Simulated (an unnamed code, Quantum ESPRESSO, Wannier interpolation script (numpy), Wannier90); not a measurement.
## 2H PdS2 monolayer: spin Hall conductivity from Wannier functions

Wanted: a Wannier model of 2H PdS2 monolayer with spin–orbit coupling and its spin Hall conductivity.

Main program and level: unnamed code; PBE, plane waves, spinors with spin–orbit coupling; Wannier interpolation.

Most raw output is cut from this account.

## (1) The structure

The cell holds 3 atoms: 1 Pd and 2 S. Cell: a = 3.109 Å, b = 3.109 Å, c = 16.160 Å, α = 90.0°, β = 90.0°, γ = 120.0°. own sheet built from covalent radii, 13 A of vacuum; start for a relaxation. Vacuum lies along c.

 

## (2) Coarse relaxation

The built sheet is only a guess, so atoms and in-plane cell are relaxed first, cheaply: no spin–orbit coupling and a coarse mesh. The height of the cell is held.

input.yaml reads:

```yaml
crystal:
  lattice:
    - [3.10856, 0.0, 0.0]
    - [-1.55428, 2.692092, 0.0]
    - [0.0, 0.0, 16.16]
  atoms:
    - { symbol: Pd, position: [0.0, 0.0, 0.5] }
    - { symbol: S, position: [0.33333333, 0.66666667, 0.59777989] }
    - { symbol: S, position: [0.33333333, 0.66666667, 0.40222011] }
kpoints:
  mp_grid: { grid: [6, 6, 1] }
scf:
  occupations: { method: fermi_dirac, width: 0.05 }
  max_iter: 100
hamiltonian:
  xc: pbe
relax:
  adjacent_minimum: "off"
  f_tol: 0.05
  max_steps: 40
  cell: { fix: [c, alpha, beta] }
```

Started as:

```bash
$ dft run input.yaml --threads 4 --pin off --max-ram 10240MiB --backend cpu --events-out ev --progress --plain --runs-dir out
```

Wall time 7.5 s (4 threads of Intel Xeon Platinum 8488C (Sapphire Rapids), shared host); peak memory 0.51 GiB.

The steps of the relaxation:

| step | energy less that of the first step (eV) | largest force component (eV/Å) | pressure (GPa) | volume (Å³) |
| --- | --- | --- | --- | --- |
| 1 | 0.0000 | 0.6225 | 4.35 | 135.24 |
| 2 | -0.2567 | 0.1872 | 0.79 | 148.53 |
| 3 | -0.3728 | 0.2180 | -0.13 | 162.63 |
| 4 | -0.3977 | 0.0960 | -0.12 | 170.47 |
| 5 | -0.4036 | 0.0647 | -0.02 | 174.01 |
| 6 | -0.5014 | 0.4427 | -0.10 | 189.35 |
| 7 | -0.4178 | 2.2549 | 0.83 | 205.28 |
| 8 | -0.5275 | 0.7635 | -1.06 | 196.92 |
| 9 | -0.5592 | 0.0715 | -1.06 | 204.81 |
| 10 | -0.5824 | 0.0334 | 0.01 | 198.70 |
| 11 | -0.5826 | 0.0032 | -0.09 | 199.09 |
| 12* | -0.7618 | 0.0063 | 1.20 | 199.09 |
| 13 | -0.8242 | 0.0154 | 0.52 | 206.86 |
| 14 | -0.8397 | 0.1210 | 0.13 | 213.31 |
| 15 | -0.8399 | 0.0853 | -0.07 | 213.78 |
| 16 | -0.8402 | 0.0016 | 0.01 | 213.68 |
| 17* | -0.8408 | 0.0013 | 0.00 | 213.68 |

Relaxation steps marked * repeat the geometry before them on a plane-wave basis chosen anew for their cell, so energy and pressure can jump there. Relaxation step 7 was tried and not accepted.

The run keeps the 12 symmetry operations that it works with, so distortions that break them were not tested.

| cell as run | before | after | change |
| --- | --- | --- | --- |
| a (Å) | 3.109 | 3.907 | +25.7 % |
| b (Å) | 3.109 | 3.907 | +25.7 % |

The atoms that moved most (Å, along periodic axes as changes of fractional coordinates times the final cell, across vacuum about the mean position):

| atom | dx | dy | dz | length |
| --- | --- | --- | --- | --- |
| S3 | 0.000 | 0.000 | 0.539 | 0.539 |
| S2 | 0.000 | 0.000 | -0.539 | 0.539 |

The relaxed structure:

```xyz
3
Lattice="3.9075 0.0000 0.0000 -1.9537 3.3840 0.0000 0.0000 0.0000 16.1600" Properties=species:S:1:pos:R:3
Pd    0.0000    0.0000    8.0800
S     0.0000    2.2560    9.1207
S     0.0000    2.2560    7.0393
```

## (3) Relaxation

A finer mesh and a tighter force limit carry the relaxation on; a new start also renews the basis for the changed cell.

input.yaml reads:

```yaml
crystal:
  lattice:
    - [3.9074872616, 0.0, 0.0]
    - [-1.9537436308, 3.3839832335, 0.0]
    - [0.0, 0.0, 16.16]
  atoms:
    - { symbol: Pd, position: [0.0, 0.0, 0.5] }
    - { symbol: S, position: [0.3333333333, 0.6666666667, 0.5643970048] }
    - { symbol: S, position: [0.3333333333, 0.6666666667, 0.4356029952] }
kpoints:
  mp_grid: { grid: [7, 7, 1] }
scf:
  occupations: { method: fermi_dirac, width: 0.05 }
  max_iter: 100
hamiltonian:
  xc: pbe
relax:
  adjacent_minimum: "off"
  f_tol: 0.01
  max_steps: 60
  cell: { fix: [c, alpha, beta] }
```

Wall time 1.2 s (4 threads); peak memory 0.51 GiB; 3.9 s of CPU time.

Little changed from the start: no atom moved by 0.005 Å and no cell edge by 0.1 %.

## (4) SCF on spinors

A spin Hall current needs spin–orbit coupling here, so the states are spinors from the start. The run fixes the density and the energy scale for the windows of the Wannier step. A path through the zone is solved too, as a test for the model.

input.yaml, the sections that differ from step 3:

```yaml
kpoints:
  mp_grid: { grid: [6, 6, 1] }
  band_path:
    path:
      - [0.0, 0.0, 0.0]
      - [0.5, 0.0, 0.0]
      - [0.3333333333, 0.3333333333, 0.0]
      - [0.0, 0.0, 0.0]
    npoints: 15
scf:
  occupations: { method: fermi_dirac, width: 0.05 }
  n_extra_bands: 8
  max_iter: 120
magnetization:
  noncollinear: true
  spin_orbit: true
output:
  write_bands: true
  eigenvalues: true
checkpoint:
  write: ck
# crystal, hamiltonian: as in step 3
# relax: removed
```

Wall time 9.7 s (4 threads); peak memory 0.96 GiB; 37 s of CPU time.

This step gave:

```
Fermi energy                      : -0.3429 eV
gap, the smaller of mesh and path : 0.018 eV
```

The run, held to time reversal, converged; its Fermi energy lies at -0.34 eV on this program's zero.

## (5) Topological invariants

The run restarts from the converged density, follows the filled states over planes of the zone, and reads parities where the symmetry of the state allows it.

input.yaml, the sections that differ from step 4:

```yaml
kpoints:
  mp_grid: { grid: [6, 6, 1] }
checkpoint:
  read: ck
output:
  topological_invariants: true
# crystal, scf, hamiltonian, magnetization: as in step 4
```

Elapsed: 8.6 s, on 4 threads; peak memory 1.1 GiB.

Planes of the zone:

| normal | place | result |
| --- | --- | --- |
| b3 | centre | ν = 1 |

The Z₂ index is 1: the filled bands are those of a quantum spin Hall system, with protected edge states across the direct gap.

## (6) Overlaps and projections

Hall sums need up to millions of k-points, far too many to solve directly. Wannier functions carry the Hamiltonian from a coarse mesh to any point. States in the frozen window are kept exactly on the mesh, and the wide outer window gives the s and p orbitals states to project on.

Trial orbitals: Pd 5s, Pd 4d, S 3s and S 3p (28 spinor functions). The windows are counted from the Fermi energy of the run before: outer to 10.8 eV above it, frozen to 1.1 eV.

Edit input.yaml of step 5 so:

```diff
@@ -23,2 +23,10 @@
 output:
-  topological_invariants: true
+  wannier:
+    kmesh: [4, 4, 1]
+    projections:
+      - { species: Pd, l: s, shell: 5 }
+      - { species: Pd, l: d, shell: 4 }
+      - { species: S, l: s, shell: 3 }
+      - { species: S, l: p, shell: 3 }
+    seedname: w
+    disentanglement: { window: [-17.16, 10.49], frozen_window: [-17.16, 0.76] }
```

Run time: 16 s. Hardware: 4 threads; peak memory 1.1 GiB; 60 s of CPU time.

The run warns that some states missed the solver's threshold; the test on the path below shows whether that reached the model.

The run wrote the overlaps, projections and energies for the next step.

## (7) Berry-phase sums

Now the model is summed over the zone. Several meshes show the convergence; the finer ones use the symmetry of the state to skip equivalent points.

A script picks the subspace from the projections, lowers the spread by a short descent, and takes spin and orbital operators from the orthonormalised projections. Pairs of states closer than 0.02 eV are damped in the spin and orbital sums (the key broadening serves the optics alone). Meshes are rounded to multiples of the Wannier mesh, and the results are averaged over the point group, which imposes its zeros and equalities. The tops of the windows are set anew from the energies on the Wannier mesh. The cell holds 16.2 Å along the normal, vacuum included. Logs give S/cm of that cell; tables and results give the sheet's conductance, and components with a current or field along the normal have no meaning.

berry.in reads:

```
seed = w
model = projections
fermi_energy = -0.34294
temperature = 300
threads = 4
electrons = 22
meshes = 48 48 1  104 104 1  156 156 1
reduce_mesh = true
outer_window = -17.16 9.98
frozen_window = -17.16 1.01
subspace_iterations = 15
spread_steps = 150
start = atomic
broadening = 0.1
plane = -0.5 -0.5 -0.0  1 0 0  0 1 0
plane_points = 61
node_window = 0.2
node_mesh = 14
bands_file = bands.tsv
path = 0 0 0  0.5 0 0  0.33333333 0.33333333 0  0 0 0
check_window = 1.35
```

Started as:

```bash
$ python berry.py berry.in
```

Wall time 5.2 s (4 threads); peak memory 0.13 GiB; 11 s of CPU time.

Counting electrons on the dense mesh moves the Fermi energy by -36 meV from the typed one; the mesh and smearing of the self-consistent run and the miss of the model all enter. All sums of the script use the moved value.

The model follows the run's bands within 1.35 eV of the Fermi energy to 36 meV r.m.s. and 269 meV at worst, inside the 50 and 400 meV that were set as limits.

Wannier model against the run's bands. The electronic bands at the labelled points (eV, zero at the Fermi level of the self-consistent run; # counts the bands kept):

| point | #13 | #14 | #15 | #16 | #17 | #18 | #19 | #20 |
| --- | --- | --- | --- | --- | --- | --- | --- | --- |
| Γ | -0.11 | -0.11 | -0.01 | -0.01 | 0.03 | 0.03 | 1.04 | 1.04 |
| 0.53 of the way | -1.19 | -1.19 | -1.06 | -1.06 | 0.40 | 0.40 | 2.01 | 2.01 |
| M | -2.04 | -2.04 | -1.60 | -1.60 | 0.72 | 0.72 | 2.44 | 2.44 |
| 0.53 of the way | -2.18 | -1.97 | -1.93 | -1.83 | 0.60 | 0.67 | 2.40 | 2.42 |
| K | -2.61 | -2.53 | -2.21 | -1.84 | 0.57 | 0.66 | 2.37 | 2.39 |
| 0.53 of the way | -1.39 | -1.14 | -1.11 | -1.06 | 0.32 | 0.37 | 2.03 | 2.03 |
| Γ | -0.11 | -0.11 | -0.01 | -0.01 | 0.03 | 0.03 | 1.04 | 1.04 |

The same for DFT:

| point | #13 | #14 | #15 | #16 | #17 | #18 | #19 | #20 |
| --- | --- | --- | --- | --- | --- | --- | --- | --- |
| Γ | -0.11 | -0.11 | -0.01 | -0.01 | 0.03 | 0.03 | 1.04 | 1.04 |
| M | -2.04 | -2.04 | -1.60 | -1.60 | 0.72 | 0.72 | 2.17 | 2.17 |
| K | -2.59 | -2.51 | -2.23 | -1.85 | 0.54 | 0.62 | 2.28 | 2.30 |
| Γ | -0.11 | -0.11 | -0.01 | -0.01 | 0.03 | 0.03 | 1.04 | 1.04 |

On the meshes from coarse to fine the spin Hall component z:xy at 300 K reads 0.785, 0.780 and 0.781 (hbar/e) e²/h. The last step changes it by under 1 %, so at the Fermi energy the sum has settled for this model.

T = 300 K, mesh [156, 156, 1]; the frozen window ends at +1.4 eV, and values beyond are untested. Spin Hall conductivity, z:xy against shift of the Fermi energy, zero at the neutral filling:

shift of the Fermi energy (eV), spin Hall conductivity, z:xy ((hbar/e) e²/h) and a bar from the least value:
```
    -1.50       0.11 ####################
    -1.40       0.03 ###################
    -1.30      -0.01 ##################
    -1.20      -0.05 #################
    -1.10      -0.12 ################
    -1.00      -0.23 ###############
    -0.90      -0.39 ############
    -0.80      -0.59 #########
    -0.65      -0.90 #####
    -0.55      -1.06 ##
    -0.45      -1.17 #
    -0.35      -1.20 
    -0.25      -1.08 ##
    -0.15      -0.39 ############
    -0.05       0.67 ############################
     0.00       0.78 ##############################
     0.05       0.61 ###########################
     0.15       0.18 #####################
     0.25       0.08 ###################
     0.35       0.05 ###################
     0.45       0.04 ###################
     0.55       0.03 ###################
     0.65       0.03 ###################
     0.80       0.00 ##################
     0.90      -0.01 ##################
     1.00      -0.01 ##################
     1.10       0.00 ##################
     1.20       0.00 ##################
     1.30       0.00 ##################
     1.40       0.00 ##################
     1.50       0.00 ##################
```

The orbital current is built from atom-centred L of all projected shells; its size, and at times its sign, hang on that choice and on the model.

T = 300 K, mesh [156, 156, 1]; the frozen window ends at +1.4 eV, and values beyond are untested. Orbital Hall conductivity, z:xy against shift of the Fermi energy, zero at the neutral filling:

shift of the Fermi energy (eV), orbital Hall conductivity, z:xy ((hbar/e) e²/h) and a bar from the least value:
```
    -1.50       0.38 #####
    -1.40       0.68 #######
    -1.30       0.88 #########
    -1.20       1.07 ##########
    -1.10       1.25 ############
    -1.00       1.44 #############
    -0.90       1.63 ###############
    -0.80       1.83 ################
    -0.65       2.15 ###################
    -0.55       2.38 #####################
    -0.45       2.63 #######################
    -0.35       2.93 #########################
    -0.25       3.28 ############################
    -0.15       3.54 ##############################
    -0.05       3.15 ###########################
     0.00       2.99 ##########################
     0.05       2.72 ########################
     0.15       1.92 #################
     0.25       1.42 #############
     0.35       1.06 ##########
     0.45       0.75 ########
     0.55       0.44 #####
     0.65       0.11 ###
     0.80      -0.22 
     0.90      -0.23 
     1.00      -0.23 
     1.10      -0.22 
     1.20      -0.21 
     1.30      -0.20 
     1.40      -0.19 
     1.50      -0.18
```

Sign(Ω) log10(1 + |Ω|/Å²), Ω along z of the filled states over k along [1.0, 0.0, 0.0] and k along [0.0, 1.0, 0.0].

Ten even steps from '0' (-1.09) to '9' (1.09), each cell a mean:
```
456677777776665433322222223334
345667777777665433322222222233
334556677777665433322222222223
233445667777665433222222222222
222334556666665433222222222222
222233445566655433222222222222
222223334444455443322222222222
222222333333234543332222222222
333222333343102665433322233333
333333333358821897644333333333
444444444346995688765444444444
555555555432113400356555555555
666666666553201871146666666666
666667776665433798656666777666
777777777766654567666666777777
777777777776655445555566677777
777777777777665443334455667777
777777777777665433333344566777
777777777777665433222233455667
677777777776665433222223344566
667777777776665433222222233456
566677777776665433322222223345
```
Columns: k along [1.0, 0.0, 0.0] from -0.5 to 0.5; rows upwards: k along [0.0, 1.0, 0.0] from -0.5 to 0.5.

## (8) A variant

One choice of the model is changed to see whether the results hang on it: no averaging over the point group.

berry.in reads:

```
seed = w
model = projections
fermi_energy = -0.34294
temperature = 300
threads = 4
electrons = 22
meshes = 48 48 1
outer_window = -17.16 9.98
frozen_window = -17.16 1.01
subspace_iterations = 15
spread_steps = 150
start = atomic
broadening = 0.1
symmetrise = false
reduce_mesh = false
bands_file = bands.tsv
path = 0 0 0  0.5 0 0  0.33333333 0.33333333 0  0 0 0
check_window = 1.35
```

Started as:

```bash
$ python berry.py berry.in
```

Elapsed: 2.8 s, on 4 threads; peak memory 0.1 GiB.

Numbers from this step:

```
gauge-invariant spread                             : 28.22 Å²
miss along the path near the Fermi energy, r.m.s.  : 0.03646 eV
miss along the path near the Fermi energy, largest : 0.2687 eV
total spread                                       : 33.77 Å²
```

On the same mesh the spin Hall value goes from 0.785 to 0.786 (hbar/e) e²/h, a change of 0.068 %, so on this mesh it hardly hangs on this choice.

## (9) A variant

One choice of the model is changed to see whether the results hang on it: a higher frozen window.

berry.in reads:

```
seed = w
model = projections
fermi_energy = -0.34294
temperature = 300
threads = 4
electrons = 22
meshes = 48 48 1  104 104 1
reduce_mesh = true
outer_window = -17.16 9.98
subspace_iterations = 15
spread_steps = 150
start = atomic
broadening = 0.1
frozen_window = -17.16 1.06
bands_file = bands.tsv
path = 0 0 0  0.5 0 0  0.33333333 0.33333333 0  0 0 0
check_window = 1.35
```

Started as:

```bash
$ python berry.py berry.in
```

Wall time 2.9 s (4 threads); peak memory 0.1 GiB; 6.5 s of CPU time.

Numbers from this step:

```yaml
gauge_invariant_spread: 28.22 Å²
miss_along_the_path_near_the_fermi_energy_r_m_s: 0.03646 eV
miss_along_the_path_near_the_fermi_energy_largest: 0.2687 eV
total_spread: 33.77 Å²
```

On the same mesh the spin Hall value goes from 0.780 to 0.78 (hbar/e) e²/h, a change of 0.0054 %, so on this mesh it hardly hangs on this choice.

## (10) Size in conductance quanta

The log gives 187.2 (ħ/e) × S/cm for a cell 16.16 Å high. A sheet's conductance is that value times the height: 187.2 S/cm × 16.16×10⁻⁸ cm = 3.025×10⁻⁵ S. One quantum is e²/h = 3.874×10⁻⁵ S, so the sheet carries 0.781 (ħ/e) × e²/h, whatever the vacuum.

## (11) Results

```json
{"spin Hall conductivity z:xy (spin:current,field) at 300 K": "0.781 (hbar/e) e²/h", "orbital Hall conductivity z:xy at 300 K, atom-centred L of all projected shells": "2.99 (hbar/e) e²/h", "Wannier functions": "28, miss along the path 36 meV r.m.s. near the Fermi energy", "direct gap between filled and empty bands": "open", "Z₂ index of the sheet": "1"}
```

In words: The spin Hall conductivity z:xy is 0.781 (hbar/e) e²/h. Within ±1.0 eV this spin Hall component is largest in size, about -1.2, with the Fermi energy shifted by -0.35 eV, and it changes sign in that range; away from zero shift the mesh wasn't checked. The Z₂ index is 1: the filled bands are those of a quantum spin Hall system, with protected edge states across the direct gap. Semilocal functionals can invert narrow gaps falsely. The curvature on the map reaches about 39 Å². Only the intrinsic part is computed; wherever there are carriers, scattering adds side-jump and skew parts of either sign.

[Logs and program files are shortened in this print: banners, set-up blocks, solver, clock and traceback lines can be left out without a mark of their own.]

[Logs are printed without paths, hosts, clocks, repeated set-up lines and the standing remarks that a program may print on its own settings, such as how far it seeks lower states.]

[Hosts, paths, dates, database ids (printed as entryN), source tags and the programs' standing remarks are cut or masked in the printed files.]

[Where a cell is said to come from a database of computed structures, the database is the Materials Project.]

[Lattice constants of own cells that a recipe calls measured were typed without a cited source.]

[This study's Quantum ESPRESSO runs used version 7.5.]
